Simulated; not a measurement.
## 1T-SnS2 under Al2SSe, AA: dipole of the cell against applied field, fitted and tested on a withheld row

System: 1T-SnS2 under Al2SSe, AA, 3 S, 1 Sn, 1 Se and 2 Al in the cell. Cell as run: a = 3.648, b = 3.648, c = 29.478 Å, angles 90.0, 90.0, 120.0°, 7 atoms. From the study “Stack of 1T-SnS2 under Al2SSe, unshifted in a perpendicular field”.

Method: plane-wave DFT, PBE-D3(BJ), built-in PAW; response to a field along the normal, atoms held. The program's warnings: xc potential rough in thin density. Semilocal functionals give gaps that are too small, and excitons are not included. Spin-orbit coupling is left out, which matters for the bands of elements this heavy.

The table, with one value held back:

```csv
applied field (V/Å),dipole of the cell (e·Å)
-0.2,-0.1487
-0.1,-0.0756
0,-0.0024
0.1,0.0712
0.2,0.1459
0.35,?
```

Fit the rows given and predict the dipole of the cell at applied field = 0.35 V/Å.

**Law.** In a weak field the induced dipole is proportional to the field, so the points should lie on a straight line whose intercept is the permanent dipole. In symbols, p = c0 + c1 F, with dipole of the cell in e·Å.

**Fit.** Least squares on 5 rows: the means are -5.5511e-18 for F and -0.00192 for the value; the sums about the means are Sxx = 0.1 and Sxy = 0.0736. So c1 = Sxy/Sxx = 0.736 and c0 = -0.00192 − c1 × (-5.5511e-18) = -0.00192.

```csv
applied field (V/Å),computed,fit,computed − fit
-0.2,-0.1487,-0.14912,0.00042
-0.1,-0.0756,-0.07552,-0.00008
0,-0.0024,-0.00192,-0.00048
0.1,0.0712,0.07168,-0.00048
0.2,0.1459,0.14528,0.00062
```

The slope, 0.736 e Å²/V, is the response of the cell; times 14.40 eV Å it is a polarisability volume α of 10.6 Å³. Over the cell's area of 11.53 Å², 4πα/A = 11.6 Å, which in a slab model is d (1 − 1/ε).

**Prediction.** At applied field = 0.35 V/Å the law predicts 0.25568 e·Å. The computed value is 0.2620 e·Å, 0.00632 above the prediction (2.5 % of it). The row lies beyond the fitted rows, so this is an extrapolation. The miss is 14 times the rms residual of the fit, 0.00045.

So the prediction fails: the law follows the fitted rows but not this one.

Measured cost of this study's runs, whether or not they are used above (PBE-D3(BJ), Al2SnSeS3, 7 atoms, k-mesh 18×18×1, cutoff 420 eV), all on 4 threads of Arm Neoverse V1, shared host:

| run | runs | wall time |
| --- | --- | --- |
| SCF, bands and DOS | 2 | 44 to 45 s each |
| SCF and bands | 4 | 24 to 25 s each |

[Logs are printed without paths, hosts, clocks, repeated set-up lines and the standing remarks that a program may print on its own settings, such as how far it seeks lower states.]

[Hosts, paths, dates, database ids (printed as entryN), source tags and the programs' standing remarks are cut or masked in the printed files.]

[Maps of the electrostatic potential energy from the program leave out the sawtooth potential of an applied field or a dipole correction, so their vacuum need not be flat; planar profiles and work functions include it.]
